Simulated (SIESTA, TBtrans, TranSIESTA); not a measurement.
# Green-function transport: Ta chain with one bond drawn out by 0.3 Å, first of a series, part 2 of 2

How does the conductance change along a series of junctions, the first being Ta chain with one bond drawn out by 0.3 Å? The current runs along the third cell vector; the first and last atoms are layers of the leads.

SIESTA 5.4.2, TranSIESTA 5.4.2 and TBtrans 5.4.2; LDA, numerical atomic orbitals (DZP), PseudoDojo norm-conserving files converted to PSML; Green functions with half-infinite leads (the session's first sound run).

So far, transmission at the Fermi level: step 4 (transmission at zero bias, case stretch 0.3 Å) 5.34; step 6 (bias 0.5 V) 3.52; step 8 (another cell, case stretch 0.7 Å) 3.41; step 10 (another cell, case stretch 0.7 Å, bias 0.5 V) 2.25.

### 11. T(E) at 0 V, case stretch 1.2 Å

Changed here: stretch 1.2 Å. The self-consistent run for this step, of the same form as before, is left out; it ended after 36 cycles with 0.0066 electron out of balance.

TBT.fdf

```
TS.Voltage 0 eV
%block TBT.k
  1 0 0 0.0
  0 1 0 0.0
  0 0 1 0.0
%endblock TBT.k
%block TBT.Contour.line
  from -2.0125 eV to 2.0125 eV
  delta 0.025 eV
  method mid-rule
%endblock TBT.Contour.line
TBT.T.Bulk true
TBT.DOS.Gf true
TBT.T.Eig 3
TBT.Elecs.Eta 0.0001 eV
TBT.DOS.A true
TBT.Current.Orb true
%include DEV.fdf
```

Launch:

```bash
OMP_NUM_THREADS=1 mpirun -n 4 tbtrans TBT.fdf > s2.tbt0.out
```

Run time: 3.3 s. Hardware: 4 MPI ranks of Arm Neoverse V1, shared host; peak memory 0.2 GiB.

The conductance is 1.57 G0, 0.30 times that of the case stretch 0.3 Å. The largest eigenchannels at the Fermi level pass 0.95, 0.16 and 0.16; of T(E_F) = 1.59, 0.33 runs in channels that were not listed.

### 12. Self-consistent junction under bias, case stretch 1.2 Å, bias 0.5 V

This step: LDA, numerical atomic orbitals (DZP), PseudoDojo norm-conserving files converted to PSML; open system by non-equilibrium Green functions (TranSIESTA 5.4.2).

DEV.fdf

```
SystemLabel DEV
NumberOfAtoms 12
NumberOfSpecies 1
%block ChemicalSpeciesLabel
  1 73 Ta
%endblock ChemicalSpeciesLabel
LatticeConstant 1.0 Ang
%block LatticeVectors
  9.000000 0.000000 0.000000
  0.000000 9.000000 0.000000
  0.000000 0.000000 30.000000
%endblock LatticeVectors
AtomicCoordinatesFormat Ang
%block AtomicCoordinatesAndAtomicSpecies
  4.500000 4.500000 1.200000 1
  4.500000 4.500000 3.600000 1
  4.500000 4.500000 6.000000 1
  4.500000 4.500000 8.400000 1
  4.500000 4.500000 10.800000 1
  4.500000 4.500000 13.200000 1
  4.500000 4.500000 16.800000 1
  4.500000 4.500000 19.200000 1
  4.500000 4.500000 21.600000 1
  4.500000 4.500000 24.000000 1
  4.500000 4.500000 26.400000 1
  4.500000 4.500000 28.800000 1
%endblock AtomicCoordinatesAndAtomicSpecies
XC.Functional LDA
XC.Authors PW92
PAO.BasisSize DZP
PAO.EnergyShift 0.01 Ry
PAO.SplitNorm 0.15
Mesh.Cutoff 300 Ry
ElectronicTemperature 300 K
Spin non-polarized
MaxSCFIterations 120
SCF.MustConverge true
SCF.DM.Tolerance 0.002
SCF.H.Tolerance 0.03 eV
TS.SCF.DM.Tolerance 0.0001
TS.SCF.H.Tolerance 3.675e-04 Ry
SCF.Mixer.Method Pulay
SCF.Mixer.Weight 0.1
SCF.Mixer.History 4
WriteMullikenPop 1
%block kgrid.MonkhorstPack
  1 0 0 0.0
  0 1 0 0.0
  0 0 6 0.0
%endblock kgrid.MonkhorstPack
%block TS.Elecs
  Left
  Right
%endblock TS.Elecs
%block TS.Elec.Left
  HS ELEC.TSHS
  DM-init bulk
  chemical-potential Left
  semi-inf-direction -A3
  electrode-position 1
  bulk true
  Eta 0.0001 eV
  Out-of-core true
  tbt.Out-of-core false
%endblock TS.Elec.Left
%block TS.Elec.Right
  HS ELEC.TSHS
  DM-init bulk
  chemical-potential Right
  semi-inf-direction +A3
  electrode-position end -1
  bulk true
  Eta 0.0001 eV
  Out-of-core true
  tbt.Out-of-core false
%endblock TS.Elec.Right
%block TS.ChemPots
  Left
  Right
%endblock TS.ChemPots
%block TS.ChemPot.Left
  mu V/2
  contour.eq
    begin
      C-Left
      T-Left
    end
%endblock TS.ChemPot.Left
%block TS.Contour.C-Left
  part circle
  from -90.0 eV + V/2 to -10 kT + V/2
  points 40
  method g-legendre
%endblock TS.Contour.C-Left
%block TS.Contour.T-Left
  part tail
  from prev to inf
  points 10
  method g-fermi
%endblock TS.Contour.T-Left
%block TS.ChemPot.Right
  mu -V/2
  contour.eq
    begin
      C-Right
      T-Right
    end
%endblock TS.ChemPot.Right
%block TS.Contour.C-Right
  part circle
  from -90.0 eV - V/2 to -10 kT - V/2
  points 40
  method g-legendre
%endblock TS.Contour.C-Right
%block TS.Contour.T-Right
  part tail
  from prev to inf
  points 10
  method g-fermi
%endblock TS.Contour.T-Right
TS.Elecs.Neglect.Principal true
TS.Contours.Eq.Pole 2.5 eV
%block TS.Contours.nEq
  neq
%endblock TS.Contours.nEq
%block TS.Contour.nEq.neq
  part line
  from -|V|/2 - 5 kT to |V|/2 + 5 kT
  delta 0.02 eV
  method mid-rule
%endblock TS.Contour.nEq.neq
SaveElectrostaticPotential true
DM.UseSaveDM true
SolutionMethod transiesta
TS.Voltage 0.5 eV
TS.SCF.dQ.Converge false
TS.Contours.nEq.Eta 0.005 eV
```

Launch:

```bash
OMP_NUM_THREADS=1 mpirun -n 4 siesta DEV.fdf > s2.scf0.5.out
```

Wall time 20 s (4 MPI ranks); peak memory 1 GiB.

The open region is not held to a fixed charge; it ends 0.0058 electron under neutrality, which is small. Over a third of the bias falls in the electrode layers or within 2 Å of them; a longer scattering region was not tried.

### 13. Transmission and current under bias, case stretch 1.2 Å, bias 0.5 V

This step: LDA, numerical atomic orbitals (DZP), PseudoDojo norm-conserving files converted to PSML; open system by non-equilibrium Green functions (TBtrans 5.4.2).

TBT.fdf: that of step 11 with these lines changed.

```diff
@@ -1,2 +1,2 @@
-TS.Voltage 0 eV
+TS.Voltage 0.5 eV
 %block TBT.k
```

Launch:

```bash
OMP_NUM_THREADS=1 mpirun -n 4 tbtrans TBT.fdf > s2.tbt0.5.out
```

The job ended after 2.7 s (4 MPI ranks; peak memory 0.2 GiB).

The current is 50.2 μA for both spins, so I/V is 1.30 G0. TBtrans prints one spin, half of that. By hand: Landauer's sum over the window from -0.25 to 0.25 eV: T at five even points is 1.22, 1.24, 1.29, 1.36, 1.37, Simpson's rule gives a mean of 1.30, and I ≈ 77.48 µS × 1.30 × 0.5 V = 50.4 μA, with sharp Fermi edges.

### 14. T(E) at 0 V, case stretch 1.8 Å

Changed here: stretch 1.8 Å. The self-consistent run for this step, of the same form as before, is left out; it ended after 36 cycles with 0.0078 electron out of balance.

TBT.fdf: that of step 13 with these lines changed.

```diff
@@ -1,2 +1,2 @@
-TS.Voltage 0.5 eV
+TS.Voltage 0 eV
 %block TBT.k
```

Launch:

```bash
OMP_NUM_THREADS=1 mpirun -n 4 tbtrans TBT.fdf > s3.tbt0.out
```

Run time: 2.7 s. Hardware: 4 MPI ranks; peak memory 0.2 GiB.

The conductance is 0.786 G0, 0.15 times that of the case stretch 0.3 Å. The largest eigenchannels at the Fermi level pass 0.72, 0.020 and 0.020. By hand: Mott's formula S = −(π²k²T/3e) d ln T/dE has the factor 7.33 µV/K × eV at 300 K; T(−0.05 eV) = 0.7739 and T(+0.05 eV) = 0.7970 give a slope of 0.294 per eV and S ≈ -2.15 µV/K, against -2.20 from the full integral.

### 15. The open system under bias, case stretch 1.8 Å, bias 0.5 V

This step: LDA, numerical atomic orbitals (DZP), PseudoDojo norm-conserving files converted to PSML; open system by non-equilibrium Green functions (TranSIESTA 5.4.2).

DEV.fdf: that of step 12 with these lines changed.

```diff
@@ -10,3 +10,3 @@
   0.000000 9.000000 0.000000
-  0.000000 0.000000 30.000000
+  0.000000 0.000000 30.600000
 %endblock LatticeVectors
@@ -20,8 +20,8 @@
   4.500000 4.500000 13.200000 1
-  4.500000 4.500000 16.800000 1
-  4.500000 4.500000 19.200000 1
-  4.500000 4.500000 21.600000 1
-  4.500000 4.500000 24.000000 1
-  4.500000 4.500000 26.400000 1
-  4.500000 4.500000 28.800000 1
+  4.500000 4.500000 17.400000 1
+  4.500000 4.500000 19.800000 1
+  4.500000 4.500000 22.200000 1
+  4.500000 4.500000 24.600000 1
+  4.500000 4.500000 27.000000 1
+  4.500000 4.500000 29.400000 1
 %endblock AtomicCoordinatesAndAtomicSpecies
@@ -48,3 +48,3 @@
   0 1 0 0.0
-  0 0 6 0.0
+  0 0 5 0.0
 %endblock kgrid.MonkhorstPack
```

Launch:

```bash
OMP_NUM_THREADS=1 mpirun -n 4 siesta DEV.fdf > s3.scf0.5.out
```

It took 22 s on 4 MPI ranks; peak memory 1 GiB.

The open region is not held to a fixed charge; it ends 0.0068 electron over neutrality, which is small.

### 16. Transmission and current under bias, case stretch 1.8 Å, bias 0.5 V

This step: LDA, numerical atomic orbitals (DZP), PseudoDojo norm-conserving files converted to PSML; open system by non-equilibrium Green functions (TBtrans 5.4.2).

TBT.fdf: that of step 14 with these lines changed.

```diff
@@ -1,2 +1,2 @@
-TS.Voltage 0 eV
+TS.Voltage 0.5 eV
 %block TBT.k
```

Launch:

```bash
OMP_NUM_THREADS=1 mpirun -n 4 tbtrans TBT.fdf > s3.tbt0.5.out
```

Elapsed: 2.7 s, on 4 MPI ranks; peak memory 0.21 GiB.

The current is 29.6 μA for both spins, so I/V is 0.764 G0. TBtrans prints one spin, half of that. By hand: Landauer's sum over the window from -0.25 to 0.25 eV: T at five even points is 0.709, 0.735, 0.760, 0.796, 0.820, Simpson's rule gives a mean of 0.764, and I ≈ 77.48 µS × 0.764 × 0.5 V = 29.6 μA, with sharp Fermi edges.

### 17. T(E) at 0 V, case stretch 2.5 Å

Changed here: stretch 2.5 Å. The self-consistent run for this step, of the same form as before, is left out; it ended after 35 cycles with 0.0081 electron out of balance.

TBT.fdf: that of step 16 with these lines changed.

```diff
@@ -1,2 +1,2 @@
-TS.Voltage 0.5 eV
+TS.Voltage 0 eV
 %block TBT.k
```

Launch:

```bash
OMP_NUM_THREADS=1 mpirun -n 4 tbtrans TBT.fdf > s4.tbt0.out
```

Elapsed: 2.8 s, on 4 MPI ranks; peak memory 0.21 GiB.

The conductance is 0.294 G0, 0.055 times that of the case stretch 0.3 Å. At the Fermi level one eigenchannel carries it, with T = 0.29. The thermopower is negative, since T(E) rises through the Fermi level.

### 18. The open system under bias, case stretch 2.5 Å, bias 0.5 V

This step: LDA, numerical atomic orbitals (DZP), PseudoDojo norm-conserving files converted to PSML; open system by non-equilibrium Green functions (TranSIESTA 5.4.2).

DEV.fdf: that of step 15 with these lines changed.

```diff
@@ -10,3 +10,3 @@
   0.000000 9.000000 0.000000
-  0.000000 0.000000 30.600000
+  0.000000 0.000000 31.300000
 %endblock LatticeVectors
@@ -20,8 +20,8 @@
   4.500000 4.500000 13.200000 1
-  4.500000 4.500000 17.400000 1
-  4.500000 4.500000 19.800000 1
-  4.500000 4.500000 22.200000 1
-  4.500000 4.500000 24.600000 1
-  4.500000 4.500000 27.000000 1
-  4.500000 4.500000 29.400000 1
+  4.500000 4.500000 18.100000 1
+  4.500000 4.500000 20.500000 1
+  4.500000 4.500000 22.900000 1
+  4.500000 4.500000 25.300000 1
+  4.500000 4.500000 27.700000 1
+  4.500000 4.500000 30.100000 1
 %endblock AtomicCoordinatesAndAtomicSpecies
```

Launch:

```bash
OMP_NUM_THREADS=1 mpirun -n 4 siesta DEV.fdf > s4.scf0.5.out
```

The job ended after 25 s (4 MPI ranks; peak memory 1.1 GiB).

The open region is not held to a fixed charge; it ends 0.0079 electron over neutrality, which is small.

### 19. Transmission and current under bias, case stretch 2.5 Å, bias 0.5 V

This step: LDA, numerical atomic orbitals (DZP), PseudoDojo norm-conserving files converted to PSML; open system by non-equilibrium Green functions (TBtrans 5.4.2).

TBT.fdf: that of step 17 with these lines changed.

```diff
@@ -1,2 +1,2 @@
-TS.Voltage 0 eV
+TS.Voltage 0.5 eV
 %block TBT.k
```

Launch:

```bash
OMP_NUM_THREADS=1 mpirun -n 4 tbtrans TBT.fdf > s4.tbt0.5.out
```

Run time: 2.7 s. Hardware: 4 MPI ranks; peak memory 0.22 GiB.

The current is 11.4 μA for both spins, so I/V is 0.294 G0. TBtrans prints one spin, half of that. By hand: Landauer's sum over the window from -0.25 to 0.25 eV: T at five even points is 0.259, 0.275, 0.293, 0.312, 0.331, Simpson's rule gives a mean of 0.294, and I ≈ 77.48 µS × 0.294 × 0.5 V = 11.4 μA, with sharp Fermi edges.

### 20. T(E) at 0 V, box 9 × 9 × 32 Å, case stretch 3.2 Å

Changed here: stretch 3.2 Å. The self-consistent run for this step, of the same form as before, is left out; it ended after 36 cycles with 0.0083 electron out of balance.

TBT.fdf: that of step 19 with these lines changed.

```diff
@@ -1,2 +1,2 @@
-TS.Voltage 0.5 eV
+TS.Voltage 0 eV
 %block TBT.k
```

Launch:

```bash
OMP_NUM_THREADS=1 mpirun -n 4 tbtrans TBT.fdf > s5.tbt0.out
```

It took 2.7 s on 4 MPI ranks; peak memory 0.22 GiB.

The conductance is 0.0516 G0, 0.0097 times that of the case stretch 0.3 Å. At the Fermi level one eigenchannel carries it, with T = 0.051. The thermopower is negative, since T(E) rises through the Fermi level.

### 21. Side by side

Results by setting:

| case | conductance (G₀) | thermopower (μV/K) |
| --- | --- | --- |
| stretch 0.3 Å | 5.335 | -0.6999 |
| stretch 0.7 Å | 3.384 | -2.145 |
| stretch 1.2 Å | 1.574 | -2.133 |
| stretch 1.8 Å | 0.7857 | -2.196 |
| stretch 2.5 Å | 0.2936 | -3.752 |
| stretch 3.2 Å | 0.05155 | -3.914 |

The runs together. Transmission against energy, zero at the Fermi level:

| energy (eV) | stretch 0.3 Å | stretch 0.7 Å | stretch 1.2 Å | stretch 1.8 Å | stretch 2.5 Å | stretch 3.2 Å |
| --- | --- | --- | --- | --- | --- | --- |
| -2.0000 | 1.97 | 1.16 | 0.860 | 0.433 | 0.130 | 0.0229 |
| -1.7500 | 2.26 | 1.30 | 0.913 | 0.493 | 0.157 | 0.0294 |
| -1.5000 | 2.93 | 1.53 | 0.967 | 0.531 | 0.174 | 0.0337 |
| -1.2500 | 3.20 | 1.75 | 1.02 | 0.554 | 0.183 | 0.0352 |
| -1.0000 | 3.35 | 1.93 | 1.08 | 0.577 | 0.192 | 0.0360 |
| -0.7500 | 3.43 | 2.07 | 1.14 | 0.611 | 0.206 | 0.0375 |
| -0.5000 | 3.48 | 2.16 | 1.19 | 0.655 | 0.228 | 0.0405 |
| -0.2500 | 3.50 | 2.22 | 1.24 | 0.707 | 0.258 | 0.0453 |
| 0.0000 | 5.34 | 3.41 | 1.59 | 0.787 | 0.294 | 0.0515 |
| 0.0750 | 5.35 | 3.41 | 1.58 | 0.801 | 0.305 | 0.0537 |
| 0.2500 | 5.31 | 3.21 | 1.49 | 0.823 | 0.332 | 0.0589 |
| 0.5000 | 5.16 | 2.87 | 1.41 | 0.858 | 0.371 | 0.0670 |
| 0.7500 | 4.96 | 2.66 | 1.39 | 0.890 | 0.407 | 0.0750 |
| 1.0000 | 4.73 | 2.55 | 1.39 | 0.915 | 0.438 | 0.0820 |
| 1.2500 | 4.52 | 2.50 | 1.40 | 0.930 | 0.459 | 0.0866 |
| 1.3750 | 4.41 | 2.49 | 1.40 | 0.932 | 0.464 | 0.0874 |
| 1.5000 | 4.30 | 2.49 | 1.40 | 0.929 | 0.465 | 0.0868 |
| 1.7500 | 4.04 | 2.48 | 1.36 | 0.898 | 0.444 | 0.0794 |
| 2.0000 | 1.47 | 1.08 | 0.960 | 0.756 | 0.358 | 0.0548 |

### 22. Self-consistent junction under bias, box 9 × 9 × 32 Å, case stretch 3.2 Å, bias 0.5 V

This step: LDA, numerical atomic orbitals (DZP), PseudoDojo norm-conserving files converted to PSML; open system by non-equilibrium Green functions (TranSIESTA 5.4.2).

DEV.fdf: that of step 18 with these lines changed.

```diff
@@ -10,3 +10,3 @@
   0.000000 9.000000 0.000000
-  0.000000 0.000000 31.300000
+  0.000000 0.000000 32.000000
 %endblock LatticeVectors
@@ -20,8 +20,8 @@
   4.500000 4.500000 13.200000 1
-  4.500000 4.500000 18.100000 1
-  4.500000 4.500000 20.500000 1
-  4.500000 4.500000 22.900000 1
-  4.500000 4.500000 25.300000 1
-  4.500000 4.500000 27.700000 1
-  4.500000 4.500000 30.100000 1
+  4.500000 4.500000 18.800000 1
+  4.500000 4.500000 21.200000 1
+  4.500000 4.500000 23.600000 1
+  4.500000 4.500000 26.000000 1
+  4.500000 4.500000 28.400000 1
+  4.500000 4.500000 30.800000 1
 %endblock AtomicCoordinatesAndAtomicSpecies
```

Launch:

```bash
OMP_NUM_THREADS=1 mpirun -n 4 siesta DEV.fdf > s5.scf0.5.out
```

Wall time 26 s (4 MPI ranks); peak memory 1.1 GiB.

The open region is not held to a fixed charge; it ends 0.0087 electron over neutrality, which is small.

### 23. Transmission and current under bias, box 9 × 9 × 32 Å, case stretch 3.2 Å, bias 0.5 V

This step: LDA, numerical atomic orbitals (DZP), PseudoDojo norm-conserving files converted to PSML; open system by non-equilibrium Green functions (TBtrans 5.4.2).

TBT.fdf: that of step 20 with these lines changed.

```diff
@@ -1,2 +1,2 @@
-TS.Voltage 0 eV
+TS.Voltage 0.5 eV
 %block TBT.k
```

Launch:

```bash
OMP_NUM_THREADS=1 mpirun -n 4 tbtrans TBT.fdf > s5.tbt0.5.out
```

Run time: 2.7 s. Hardware: 4 MPI ranks; peak memory 0.22 GiB.

The current is 2.01 μA for both spins, so I/V is 0.0519 G0. TBtrans prints one spin, half of that. By hand: Landauer's sum over the window from -0.25 to 0.25 eV: T at five even points is 0.0457, 0.0485, 0.0517, 0.0551, 0.0588, Simpson's rule gives a mean of 0.0519, and I ≈ 77.48 µS × 0.0519 × 0.5 V = 2.01 μA, with sharp Fermi edges.

### 24. The series

This step: conductance over a series of junctions (SIESTA post-processed).

The members are gathered to read the trend.

Table of conductance by stretch:

| stretch (Å) | conductance (G0 = 2e²/h, a cell) |
| --- | --- |
| 0.30 | 5.34 |
| 0.70 | 3.38 |
| 1.20 | 1.57 |
| 1.80 | 0.786 |
| 2.50 | 0.294 |
| 3.20 | 0.0516 |

The thermopower by stretch:

| stretch (Å) | thermopower (μV/K) |
| --- | --- |
| 0.30 | -0.700 |
| 0.70 | -2.14 |
| 1.20 | -2.13 |
| 1.80 | -2.20 |
| 2.50 | -3.75 |
| 3.20 | -3.91 |

### 25. What came out

| Quantity | Value |
| --- | --- |
| conductance, stretch 0.3 Å | 5.34 G₀ |
| conductance, stretch 3.2 Å | 0.0516 G₀ |

What this shows: The conductance goes from 5.34 to 0.0516 G0 as the stretch goes from 0.3 to 3.2 Å, falling at every step. In the case stretch 0.3 Å the junction passes 89 % of what the lead's channels allow, close to ballistic. Under bias the potential overshoots the leads' levels inside the junction. The geometry stands as built, unrelaxed. No spin polarisation was allowed, although thin structures of Ta can carry moments. The gap nears the reach of the confined orbitals, which cut the vacuum tails short, so tunnelling comes out too weak there. The leads are evenly spaced chains of single atoms, an idealisation: real ones can dimerise or buckle, and some carry moments. Spin-orbit coupling is left out. Of the session's 31 records, 9 are not shown: repeated electrode runs and relaxations, cycles of the same form as earlier ones, some side tests of settings, or summaries that rest on unsound runs.

[Logs are printed without paths, hosts, clocks, repeated set-up lines and the standing remarks that a program may print on its own settings, such as how far it seeks lower states.]

[Hosts, paths, dates, database ids (printed as entryN), source tags and the programs' standing remarks are cut or masked in the printed files.]
